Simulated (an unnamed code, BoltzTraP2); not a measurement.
## Strain and the band edges of KAgH2 (invented, alpha-NaFeO2 type)

Aim: how do the band edges of KAgH2 (invented, alpha-NaFeO2 type) move and split under small strains? The cell was relaxed beforehand at this level; its volume lies 30.6 % under that of the starting entry.

Calculated with the unnamed code; DFT LDA, scalar-relativistic, plane waves, PAW.

## 1. The structure

Symmetry: R-3m, No. 166, trigonal system. Conventional cell: a = 3.259 Å, b = 3.259 Å, c = 17.140 Å, α = 90.00°, β = 90.00°, γ = 120.00°. K has 6 H at 2.64 Å nearest. Ag has 6 H at 2.13 Å nearest. H has 3 Ag at 2.13 Å and 3 K at 2.64 Å nearest. Farther neighbours are not listed.

## 2. Tighter thresholds

The runs that follow take small differences, which need a base closer to rest than an ordinary relaxation gives.

Contents of input.yaml:

```yaml
crystal:
  lattice:
    - [1.6292921324, 0.9406724059, 5.7134975032]
    - [-1.6292921324, 0.9406724059, 5.7134975032]
    - [0.0, -1.8813443478, 5.7134975796]
  atoms:
    - { symbol: K, position: [1.0, 0.0, 0.0] }
    - { symbol: Ag, position: [0.5, 0.5, 0.5] }
    - { symbol: H, position: [0.224979715, 0.224979715, 0.224979715] }
    - { symbol: H, position: [0.775020285, 0.775020285, 0.775020285] }
kpoints:
  mp_grid: { grid: [12, 12, 12] }
hamiltonian:
  xc: lda
scf:
  occupations: { method: fixed }
output:
  forces: true
  stress: true
  eigenvalues: true
relax:
  adjacent_minimum: "off"
  f_tol: 0.001
  max_steps: 60
  cell: { stress_tol: 0.01 }
```

On the command line:

```sh
$ dft run input.yaml --threads 2 --pin off --max-ram 5120MiB --backend cpu --events-out ev --progress --plain --runs-dir out
```

Numbers of over 12 decimals in the logs are rounded to 6 here.

The log of the run:

```text
[...]
cell:  # Å, volume = 52.5421 Å³
    - [1.629182, 0.940609, 5.714499]
    - [-1.629182, 0.940609, 5.714499]
    - [0, -1.881217, 5.714499]
  atoms:
    - { symbol: K, position: [1.0, -5.551115123125783e-17, 5.551115123125783e-17] }
    - { symbol: Ag, position: [0.500000, 0.500000, 0.500000] }
    - { symbol: H, position: [0.225006, 0.225006, 0.225006] }
    - { symbol: H, position: [0.774994, 0.774994, 0.774994] }
[key lines of the parts left out:]
SCF converged after 5 iterations
Free energy (F): -8985.044952 eV
Fermi energy:    9.100411 eV
P = ⅓ Tr σ = -0.0013 GPa (-0.013 kbar)
```

Elapsed: 30 s, on 2 threads of Arm Neoverse N1, shared host; peak memory 0.45 GiB; 58 s of CPU time.

Little changed from the start: no atom moved by 0.005 Å and no cell edge by 0.1 %.

Numbers from this step:

- free energy: -8985.0450 eV
- pressure: -0.001287 GPa
- energy per atom: -2246.2612 eV
- volume per atom: 13.14 Å³
- VBM k: 0.1667, 0.3333, -0.3333
- CBM k: 0.25, -0.3333, -0.3333
- gap on the ground-state mesh: 1.224 eV
- direct gap on the ground-state mesh: 1.359 eV

## 3. Effective masses

The curvature is taken from levels at small steps around each extremum, in 13 directions and at two step lengths.

Contents of input.yaml:

```yaml
crystal:
  lattice:
    - [1.6291816105, 0.9406085961, 5.7144993701]
    - [-1.6291816105, 0.9406085961, 5.7144993701]
    - [0.0, -1.8812167281, 5.7144994465]
  atoms:
    - { symbol: K, position: [1.0, 0.0, 0.0] }
    - { symbol: Ag, position: [0.5, 0.5, 0.5] }
    - { symbol: H, position: [0.2250056803, 0.2250056803, 0.2250056803] }
    - { symbol: H, position: [0.7749943197, 0.7749943197, 0.7749943197] }
kpoints:
  mp_grid: { grid: [12, 12, 12] }
hamiltonian:
  xc: lda
scf:
  occupations: { method: gaussian, width: 0.01 }
  n_extra_bands: 10
output:
  eigenvalues: true
  eigenstates:
    kpoints:
      - [0.299701514, 0.299701514, -0.262573441]
      - [0.301775852, 0.297627176, -0.262573441]
      - [0.300899134, 0.300899134, -0.264968681]
      - [0.306977441, 0.306977441, -0.255297515]
      - [0.302015138, 0.299081581, -0.264267132]
      - [0.300321448, 0.29738789, -0.260879751]
      - [0.30631315, 0.303379592, -0.257428584]
      - [0.296023436, 0.293089878, -0.267718299]
      [... 257 more points cut here ...]
checkpoint:
  read: start.run
  write: ck
  compress: false
  write_wavefunctions: false
  write_every: 100000
```

The log of the run:

```text
[...]
Crystal: 4 atoms, lattice volume = 52.542 Å³
Basis set: ecut = 420 eV, 1039 PW (Γ), FFT grids on a1−a3, a2−a3, a3
Bands: 25, of which v1, the nominal top of the filled ones, is band 15 counted from 1 (14 counted from 0)
Symmetry: 12 space group operations
[...]
k-points: 189 of 1728
[...]
--- Band table (eV; the first three rows and the last of 189) ---
  k-point 0: bands = [... 11 lower, 4.9816, 5.4771, 5.4771, 6.1712, 10.4210, 15.1717, 15.1717, 16.9707, ... 6 higher]
  k-point 1: bands = [... 11 lower, 5.0393, 5.2694, 5.4664, 6.5686, 10.6224, 14.7293, 15.3516, 16.9455, ... 6 higher]
  k-point 2: bands = [... 11 lower, 5.1040, 5.1993, 5.4396, 7.1940, 11.1508, 13.8932, 15.8597, 15.8748, ... 6 higher]
  k-point 188: bands = [... 11 lower, 4.9861, 4.9861, 5.4876, 5.4876, 11.4031, 15.0595, 15.0595, 16.1510, ... 6 higher]
[key lines of the parts left out:]
SCF converged after 7 iterations
Free energy (F): -8985.044952 eV
Fermi energy:    9.712208 eV
```

It took 16 s on 2 threads; peak memory 0.44 GiB.

This step gave:

* gap: 1.138 eV
* least direct gap at the extrema: 1.300 eV

Principal masses from central differences at 0.008 and 0.03 1/Å; none where several bands meet, where no mass tensor could be fitted or where the gap at the point is too small for a parabola; further search points (duplicates, points on the flank of a listed extremum, points without a mass tensor) are left out. Band extrema:

```tsv
band	point	k1	k2	k3	valleys in the zone	degeneracy	E - E_VBM (eV)	direct gap there (eV)	m1 (m_e)	m2 (m_e)	m3 (m_e)	DOS mass of one valley (m_e)	conductivity mass (m_e)	non-parabolicity (1/eV)
conduction	(0.3,0.3,0.74)	0.2997	0.2997	-0.2626	6	1	1.138	1.3	0.175	0.827	1.31	0.574	0.39	-
conduction	F	0	-0.5	-0.5	3	1	1.247	1.816	-	-	-	-	-	-
valence	(0.23,0.49,0.75)	0.2326	0.4899	-0.2461	12	1	0	1.794	0.257	0.623	37.4	1.82	0.543	-
valence	L	0	0	-0.5	3	1	-0.0988	1.37	-	-	-	-	-	-
```

The refined gap is 1.138 eV, 86 meV under the value on the ground-state mesh, which misses an extremum.

## 4. Strained cell: uniform, +0.5 %

Uniform scaling of the cell gives the volume potentials and the stiffness against it.

The cell differs from the one that the last finished run ended in (a 6.016 → 6.046 Å, b 6.016 → 6.046 Å, c 6.016 → 6.046 Å).

Contents of input.yaml:

```yaml
crystal:
  lattice:
    - [1.6373275186, 0.9453116391, 5.7430718669]
    - [-1.6373275186, 0.9453116391, 5.7430718669]
    - [0.0, -1.8906228117, 5.7430719437]
  atoms:
    - { symbol: K, position: [1.0, 0.0, 0.0] }
    - { symbol: Ag, position: [0.5, 0.5, 0.5] }
    - { symbol: H, position: [0.2250056803, 0.2250056803, 0.2250056803] }
    - { symbol: H, position: [0.7749943197, 0.7749943197, 0.7749943197] }
kpoints:
  mp_grid: { grid: [9, 9, 9] }
hamiltonian:
  xc: lda
scf:
  occupations: { method: gaussian, width: 0.01 }
  n_extra_bands: 7
output:
  forces: true
  stress: true
  eigenvalues: true
  eigenstates:
    kpoints:
      - [-0.299701514, -0.299701514, 0.262573441]
      - [-0.299701514, 0.262573441, -0.299701514]
      - [0.262573441, -0.299701514, -0.299701514]
      - [0.0, -0.332263502, 0.332263502]
      - [-0.332263502, 0.0, 0.332263502]
      - [-0.332263502, 0.332263502, 0.0]
      - [0.0, 0.5, 0.5]
      - [0.5, 0.0, 0.5]
      - [0.5, 0.5, 0.0]
      - [-0.232601517, -0.48987926, 0.246147553]
      - [-0.232601517, 0.246147553, -0.48987926]
      - [-0.48987926, -0.232601517, 0.246147553]
      - [0.246147553, -0.232601517, -0.48987926]
      - [-0.48987926, 0.246147553, -0.232601517]
      - [0.246147553, -0.48987926, -0.232601517]
  write_potential: true
  volumetric_format: npy
relax:
  adjacent_minimum: "off"
  f_tol: 0.002
  max_steps: 30
```

The log of the run:

```text
[...]
--- Relaxed structure (4 steps of the walk, 3 accepted, 0 SCFs on fresh bases) ---
  F+E_penalty+E_count = -8985.04321123 eV   max|allowed force component| = 6.503e-5 eV/Å
  atoms:
    - { symbol: K, position: [1.0, -5.551115123125783e-17, -5.551115123125783e-17] }
    - { symbol: Ag, position: [0.500000, 0.500000, 0.500000] }
    - { symbol: H, position: [0.224774, 0.224774, 0.224774] }
    - { symbol: H, position: [0.775226, 0.775226, 0.775226] }
[key lines of the parts left out:]
SCF converged after 2 iterations
Free energy (F): -8985.043211 eV
Fermi energy:    9.471750 eV
P = ⅓ Tr σ = -0.6998 GPa (-6.998 kbar)
```

Elapsed: 15 s, on 2 threads; peak memory 0.38 GiB; 30 s of CPU time.

No atom moved by 0.005 Å in the relaxation.

From the run's Fermi level; bands 1 to 15 are filled. Levels at the listed points:

```tsv
k1	k2	k3	band 13 (eV)	band 14 (eV)	band 15 (eV)	band 16 (eV)	band 17 (eV)	band 18 (eV)
-0.2997	-0.2997	0.2626	-4.345	-3.718	-0.7161	0.6056	2.2	3.967
-0.2997	0.2626	-0.2997	-4.345	-3.718	-0.7161	0.6056	2.2	3.967
0.2626	-0.2997	-0.2997	-4.345	-3.718	-0.7161	0.6056	2.2	3.967
0	-0.3323	0.3323	-4.395	-1.359	-1.289	0.6702	2.335	3.656
-0.3323	0	0.3323	-4.395	-1.359	-1.289	0.6702	2.335	3.656
-0.3323	0.3323	0	-4.395	-1.359	-1.289	0.6702	2.335	3.656
0	0.5	0.5	-4.109	-3.678	-1.108	0.7141	2.49	4.148
0.5	0	0.5	-4.109	-3.678	-1.108	0.7141	2.49	4.148
0.5	0.5	0	-4.109	-3.678	-1.108	0.7141	2.49	4.148
-0.2326	-0.4899	0.2461	-4.331	-2.699	-0.5511	1.242	2.31	3.829
-0.2326	0.2461	-0.4899	-4.331	-2.699	-0.5511	1.242	2.31	3.829
-0.4899	-0.2326	0.2461	-4.331	-2.699	-0.5511	1.242	2.31	3.829
0.2461	-0.2326	-0.4899	-4.331	-2.699	-0.5511	1.242	2.31	3.829
-0.4899	0.2461	-0.2326	-4.331	-2.699	-0.5511	1.242	2.31	3.829
0.2461	-0.4899	-0.2326	-4.331	-2.699	-0.5511	1.242	2.31	3.829
```

The pressure is -0.70 GPa.

## 5. Strained cell: uniform, -0.5 %

The same strain reversed: the difference of the two runs gives the linear term.

The cell differs from the one that the last finished run ended in (a 6.046 → 5.986 Å, b 6.046 → 5.986 Å, c 6.046 → 5.986 Å).

input.yaml: that of step 4 with these lines changed.

```diff
@@ -2,5 +2,5 @@
   lattice:
-    - [1.6373275186, 0.9453116391, 5.7430718669]
-    - [-1.6373275186, 0.9453116391, 5.7430718669]
-    - [0.0, -1.8906228117, 5.7430719437]
+    - [1.6210357025, 0.9359055531, 5.6859268732]
+    - [-1.6210357025, 0.9359055531, 5.6859268732]
+    - [0.0, -1.8718106445, 5.6859269492]
   atoms:
```

The log of the run:

```text
[...]
Crystal: 4 atoms, lattice volume = 51.758 Å³
Basis set: ecut = 420 eV, 1039 PW (Γ), FFT grids on a1−a2, a2, −a2+a3
Bands: 22, of which v1, the nominal top of the filled ones, is band 15 counted from 1 (14 counted from 0)
Symmetry: 12 space group operations
[...]
k-points: 85 of 729
[...]
--- Relaxed structure (3 steps of the walk, 2 accepted, 0 SCFs on fresh bases) ---
  F+E_penalty+E_count = -8985.04317201 eV   max|allowed force component| = 6.922e-5 eV/Å
  atoms:
    - { symbol: K, position: [1.0, 5.551115123125783e-17, 0.0] }
    - { symbol: Ag, position: [0.5, 0.5, 0.500000] }
    - { symbol: H, position: [0.225229, 0.225229, 0.225229] }
    - { symbol: H, position: [0.774771, 0.774771, 0.774771] }
[key lines of the parts left out:]
SCF converged after 5 iterations
Free energy (F): -8985.043172 eV
Fermi energy:    9.887228 eV
P = ⅓ Tr σ = 0.7461 GPa (7.461 kbar)
```

Wall time 12 s (2 threads); peak memory 0.38 GiB; 24 s of CPU time.

No atom moved by 0.005 Å in the relaxation.

From the run's Fermi level; bands 1 to 15 are filled. Levels at the listed points:

```tsv
k1	k2	k3	band 13 (eV)	band 14 (eV)	band 15 (eV)	band 16 (eV)	band 17 (eV)	band 18 (eV)
-0.2997	-0.2997	0.2626	-4.423	-3.766	-0.6938	0.5837	2.164	4.004
-0.2997	0.2626	-0.2997	-4.423	-3.766	-0.6938	0.5837	2.164	4.004
0.2626	-0.2997	-0.2997	-4.423	-3.766	-0.6938	0.5837	2.164	4.004
0	-0.3323	0.3323	-4.476	-1.371	-1.298	0.6889	2.329	3.682
-0.3323	0	0.3323	-4.476	-1.371	-1.298	0.6889	2.329	3.682
-0.3323	0.3323	0	-4.476	-1.371	-1.298	0.6889	2.329	3.682
0	0.5	0.5	-4.203	-3.723	-1.117	0.6935	2.525	4.174
0.5	0	0.5	-4.203	-3.723	-1.117	0.6935	2.525	4.174
0.5	0.5	0	-4.203	-3.723	-1.117	0.6935	2.525	4.174
-0.2326	-0.4899	0.2461	-4.411	-2.73	-0.5339	1.261	2.326	3.829
-0.2326	0.2461	-0.4899	-4.411	-2.73	-0.5339	1.261	2.326	3.829
-0.4899	-0.2326	0.2461	-4.411	-2.73	-0.5339	1.261	2.326	3.829
0.2461	-0.2326	-0.4899	-4.411	-2.73	-0.5339	1.261	2.326	3.829
-0.4899	0.2461	-0.2326	-4.411	-2.73	-0.5339	1.261	2.326	3.829
0.2461	-0.4899	-0.2326	-4.411	-2.73	-0.5339	1.261	2.326	3.829
```

The pressure is 0.75 GPa.

## 6. Strained cell: along x, +0.5 %

A stretch along x gives the potentials and stresses for that axis.

input.yaml: that of step 5 with these lines changed.

```diff
@@ -2,5 +2,5 @@
   lattice:
-    - [1.6210357025, 0.9359055531, 5.6859268732]
-    - [-1.6210357025, 0.9359055531, 5.6859268732]
-    - [0.0, -1.8718106445, 5.6859269492]
+    - [1.6373275186, 0.9406085961, 5.7144993701]
+    - [-1.6373275186, 0.9406085961, 5.7144993701]
+    - [0.0, -1.8812167281, 5.7144994465]
   atoms:
```

The log of the run:

```text
[...]
Crystal: 4 atoms, lattice volume = 52.805 Å³
Basis set: ecut = 420 eV, 1051 PW (Γ), FFT grids on a1−a2, a2, −a2+a3
Bands: 22, of which v1, the nominal top of the filled ones, is band 15 counted from 1 (14 counted from 0)
Symmetry: 4 space group operations
[...]
k-points: 205 of 729
[...]
--- Relaxed structure (3 steps of the walk, 3 accepted, 0 SCFs on fresh bases) ---
  F+E_penalty+E_count = -8985.04485497 eV   max|allowed force component| = 1.119e-3 eV/Å
  atoms:
    - { symbol: K, position: [1.0, 0.0, 5.551115123125783e-17] }
    - { symbol: Ag, position: [0.5, 0.5, 0.5] }
    - { symbol: H, position: [0.226400, 0.226400, 0.221736] }
    - { symbol: H, position: [0.773600, 0.773600, 0.778264] }
[key lines of the parts left out:]
SCF converged after 5 iterations
Free energy (F): -8985.044855 eV
Fermi energy:    9.617774 eV
P = ⅓ Tr σ = -0.2124 GPa (-2.124 kbar)
```

The job ended after 28 s (2 threads; peak memory 0.46 GiB; 56 s of CPU time).

The steps of the relaxation:

```tsv
step	energy less that of the first step (eV)	largest force component (eV/Å)
1	0.0000	0.0106
2	-0.0001	0.0082
3	-0.0001	0.0011
```

The run keeps the 4 symmetry operations that it works with, so distortions that break them were not tested.

Final coordinates:

```
K Ag H
1.0
     1.63733    0.94061    5.71450
    -1.63733    0.94061    5.71450
     0.00000   -1.88122    5.71450
K Ag H
1 1 2
Direct
  0.00000 0.00000 0.00000
  0.50000 0.50000 0.50000
  0.22640 0.22640 0.22174
  0.77360 0.77360 0.77826
```

From the run's Fermi level; bands 1 to 15 are filled. Levels at the listed points:

```tsv
k1	k2	k3	band 13 (eV)	band 14 (eV)	band 15 (eV)	band 16 (eV)	band 17 (eV)	band 18 (eV)
-0.2997	-0.2997	0.2626	-4.389	-3.747	-0.6755	0.5776	2.204	3.97
-0.2997	0.2626	-0.2997	-4.384	-3.752	-0.7475	0.5907	2.177	3.983
0.2626	-0.2997	-0.2997	-4.384	-3.752	-0.7475	0.5907	2.177	3.983
0	-0.3323	0.3323	-4.436	-1.393	-1.296	0.6581	2.315	3.664
-0.3323	0	0.3323	-4.436	-1.393	-1.296	0.6581	2.315	3.664
-0.3323	0.3323	0	-4.437	-1.357	-1.328	0.6454	2.334	3.64
0	0.5	0.5	-4.154	-3.711	-1.148	0.7092	2.475	4.161
0.5	0	0.5	-4.154	-3.711	-1.148	0.7092	2.475	4.161
0.5	0.5	0	-4.154	-3.705	-1.084	0.6762	2.531	4.16
-0.2326	-0.4899	0.2461	-4.371	-2.729	-0.5402	1.214	2.303	3.817
-0.2326	0.2461	-0.4899	-4.372	-2.721	-0.5916	1.254	2.296	3.842
-0.4899	-0.2326	0.2461	-4.371	-2.729	-0.5402	1.214	2.303	3.817
0.2461	-0.2326	-0.4899	-4.372	-2.721	-0.5916	1.254	2.296	3.842
-0.4899	0.2461	-0.2326	-4.371	-2.728	-0.5427	1.215	2.302	3.818
0.2461	-0.4899	-0.2326	-4.371	-2.728	-0.5427	1.215	2.302	3.818
```

From the first step to the last the energy fell by 0.000 eV, and the largest move was 0.009 Å (H4 and 1 other atom alike).

## 7. Strained cell: along x, -0.5 %

The opposite sign, so that central differences cancel the even orders.

input.yaml: that of step 6 with these lines changed.

```diff
@@ -2,4 +2,4 @@
   lattice:
-    - [1.6373275186, 0.9406085961, 5.7144993701]
-    - [-1.6373275186, 0.9406085961, 5.7144993701]
+    - [1.6210357025, 0.9406085961, 5.7144993701]
+    - [-1.6210357025, 0.9406085961, 5.7144993701]
     - [0.0, -1.8812167281, 5.7144994465]
```

The log of the run:

```text
[...]
Crystal: 4 atoms, lattice volume = 52.279 Å³
Basis set: ecut = 420 eV, 1039 PW (Γ), FFT grids on a1−a2, a2, −a2+a3
Bands: 22, of which v1, the nominal top of the filled ones, is band 15 counted from 1 (14 counted from 0)
Symmetry: 4 space group operations
[...]
k-points: 205 of 729
[...]
--- Relaxed structure (3 steps of the walk, 3 accepted, 0 SCFs on fresh bases) ---
  F+E_penalty+E_count = -8985.04484952 eV   max|allowed force component| = 7.912e-4 eV/Å
  atoms:
    - { symbol: K, position: [1.0, 5.551115123125783e-17, 0.0] }
    - { symbol: Ag, position: [0.500000, 0.500000, 0.500000] }
    - { symbol: H, position: [0.223667, 0.223667, 0.228153] }
    - { symbol: H, position: [0.776333, 0.776333, 0.771847] }
[key lines of the parts left out:]
SCF converged after 5 iterations
Free energy (F): -8985.044850 eV
Fermi energy:    9.763033 eV
P = ⅓ Tr σ = 0.2165 GPa (2.165 kbar)
```

Wall time 28 s (2 threads); peak memory 0.47 GiB; 56 s of CPU time.

The steps of the relaxation:

```tsv
step	energy less that of the first step (eV)	largest force component (eV/Å)
1	0.0000	0.0104
2	-0.0001	0.0077
3	-0.0001	0.0008
```

The run keeps the 4 symmetry operations that it works with, so distortions that break them were not tested.

Final coordinates:

```xyz
4
Lattice="1.6210 0.9406 5.7145 -1.6210 0.9406 5.7145 0.0000 -1.8812 5.7145" Properties=species:S:1:pos:R:3 pbc="T T T"
K     1.6210    0.9406    5.7145
Ag    0.0000    0.0000    8.5717
H     0.0000   -0.0084    3.8601
H     0.0000    0.0084   13.2834
```

From the run's Fermi level; bands 1 to 15 are filled. Levels at the listed points:

```tsv
k1	k2	k3	band 13 (eV)	band 14 (eV)	band 15 (eV)	band 16 (eV)	band 17 (eV)	band 18 (eV)
-0.2997	-0.2997	0.2626	-4.404	-3.762	-0.7593	0.586	2.136	3.974
-0.2997	0.2626	-0.2997	-4.409	-3.757	-0.6887	0.5741	2.163	3.963
0.2626	-0.2997	-0.2997	-4.409	-3.757	-0.6887	0.5741	2.163	3.963
0	-0.3323	0.3323	-4.46	-1.369	-1.311	0.6772	2.323	3.648
-0.3323	0	0.3323	-4.46	-1.369	-1.311	0.6772	2.323	3.648
-0.3323	0.3323	0	-4.459	-1.399	-1.285	0.6903	2.305	3.671
0	0.5	0.5	-4.182	-3.715	-1.102	0.6742	2.514	4.136
0.5	0	0.5	-4.182	-3.715	-1.102	0.6742	2.514	4.136
0.5	0.5	0	-4.183	-3.721	-1.165	0.7059	2.457	4.135
-0.2326	-0.4899	0.2461	-4.396	-2.727	-0.5711	1.265	2.308	3.817
-0.2326	0.2461	-0.4899	-4.396	-2.733	-0.52	1.225	2.316	3.791
-0.4899	-0.2326	0.2461	-4.396	-2.727	-0.5711	1.265	2.308	3.817
0.2461	-0.2326	-0.4899	-4.396	-2.733	-0.52	1.225	2.316	3.791
-0.4899	0.2461	-0.2326	-4.396	-2.727	-0.5687	1.264	2.309	3.815
0.2461	-0.4899	-0.2326	-4.396	-2.727	-0.5687	1.264	2.309	3.815
```

From the first step to the last the energy fell by 0.000 eV, and the largest move was 0.009 Å (H3 and 1 other atom alike).

(Part 1 of 2 ends here.)

[Launcher and loader lines and one remark on files are left out of these logs.]

[Logs are printed without paths, hosts, clocks, repeated set-up lines and the standing remarks that a program may print on its own settings, such as how far it seeks lower states.]

[Hosts, paths, dates, database ids (printed as entryN), source tags and the programs' standing remarks are cut or masked in the printed files.]
